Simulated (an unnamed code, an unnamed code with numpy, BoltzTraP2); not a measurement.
## BaCaS2 (invented, CuAu-ordered zincblende type): electron mobility, acoustic against temperature, fitted and tested on a withheld row

System: BaCaS2 (invented, CuAu-ordered zincblende type), 1 Ca, 1 Ba and 2 S in the cell, space group P-4m2. Cell as run: a = 4.748, b = 4.748, c = 6.547 Å, angles 90.0, 90.0, 90.0°, 4 atoms. From the study “What limits the mobility in BaCaS2 (invented, CuAu-ordered zincblende type)”.

Method: DFT PBE, scalar-relativistic, plane waves, PAW (unnamed code). Settings shared by all rows: cutoff 420 eV. The relaxation-time mobilities include in-scattering, computed again from the inputs after a first pass without it. The continuum model cannot tell whether a carrier traps itself on a few atoms, as holes do in many halides and oxides. Two models stand side by side: the polaron model dresses the carrier and counts polar modes alone, while the relaxation-time model keeps the bare mass and adds acoustic and impurity scattering, so their mobilities need not agree. Hellwarth's formula also reads low where kT is well under the phonon energy, by about 3kT/2ħω. These are closed-form models on parabolic, isotropic bands, good for trends.

Models at n = N_ionised = 1e16 cm^-3; no intervalley or optical deformation scattering.

Computed values, one withheld:

```
temperature (K)  electron mobility, acoustic (cm²/Vs)
            100                                 19800
            150                                 10800
            200                                  7020
            300                                  3820
            400                                  2480
            500                                  1780
            700                                     ?
```

**Question.** What electron mobility, acoustic should the row at temperature = 700 K hold? Fit a suitable law to the other rows.

**Law.** Phonon-limited mobilities often follow a power of the temperature over a limited range, a straight line of ln μ against ln T. Only rows from 200 K up are used. In symbols, ln μ = c0 + c1 ln T, with electron mobility, acoustic in cm²/Vs.

**Fit.** Least squares on 4 rows: the means are 5.80205 for ln T and 8.10122 for ln μ; the sums about the means are Sxx = 0.469506 and Sxy = -0.703397. So c1 = Sxy/Sxx = -1.4982 and c0 = 8.10122 − c1 × 5.80205 = 16.794.

```
temperature (K)    ln T    ln μ  computed     fit  computed − fit
            200  5.2983  8.8565      7020  7017.0             3.0
            300  5.7038  8.2480      3820  3822.1            -2.1
            400  5.9915  7.8160      2480  2483.8            -3.8
            500  6.2146  7.4844      1780  1778.1             1.9
```

The exponent is c1 = -1.5, so μ goes as T^-1.5 over this range. This recovers the T^(−3/2) law that the deformation-potential formula has built in.

**Prediction.** At temperature = 700 K, ln T = 6.5511, the fit gives ln μ = 6.9791, so the law predicts 1074.0 cm²/Vs. The computed value is 1070 cm²/Vs, 4.0 below the prediction. The row lies beyond the fitted rows, so this is an extrapolation.

Measured cost of this study's runs, whether or not they are used above (PBE, BaCaS2, 4 atoms), all on 2 threads of Intel Xeon Platinum 8259CL at 2.50GHz (Skylake/Cascade Lake), shared host:

| program | run | k-mesh | cutoff | dense mesh | runs | wall time |
| --- | --- | --- | --- | --- | --- | --- |
| unnamed code | SCF | 4×4×4 | 420 eV | – | 1 | 6.3 s |
| unnamed code | cell relaxation | 4×4×4 | 420 eV | – | 1 | 16 s |
| unnamed code | cell relaxation | 6×6×4 | 420 eV | – | 2 | 9.4 to 23 s each |
| unnamed code | SCF | 6×6×4 | 420 eV | – | 1 | 8.9 s |
| unnamed code | SCF, dense-mesh levels and bands, from a saved state | 6×6×4 | 420 eV | 12×12×10 | 1 | 24 s |
| unnamed code | SCF and states at listed k-points, from a saved state | 6×6×4 | 420 eV | – | 3 | 5.9 to 32 s each |
| BoltzTraP2 | BoltzTraP2 interpolation and integration | – | – | 12×12×10 | 1 | 5.1 s |
| unnamed code | relaxation of atoms and states at listed k-points | 6×6×4 | 420 eV | – | 6 | 14 to 26 s each |
| unnamed code | DFPT phonons | 6×6×4 | 420 eV | – | 1 | 2 min |

[Launcher and loader lines and one remark on files are left out of these logs.]

[Logs are printed without paths, hosts, clocks, repeated set-up lines and the standing remarks that a program may print on its own settings, such as how far it seeks lower states.]

[Hosts, paths, dates, database ids (printed as entryN), source tags and the programs' standing remarks are cut or masked in the printed files.]
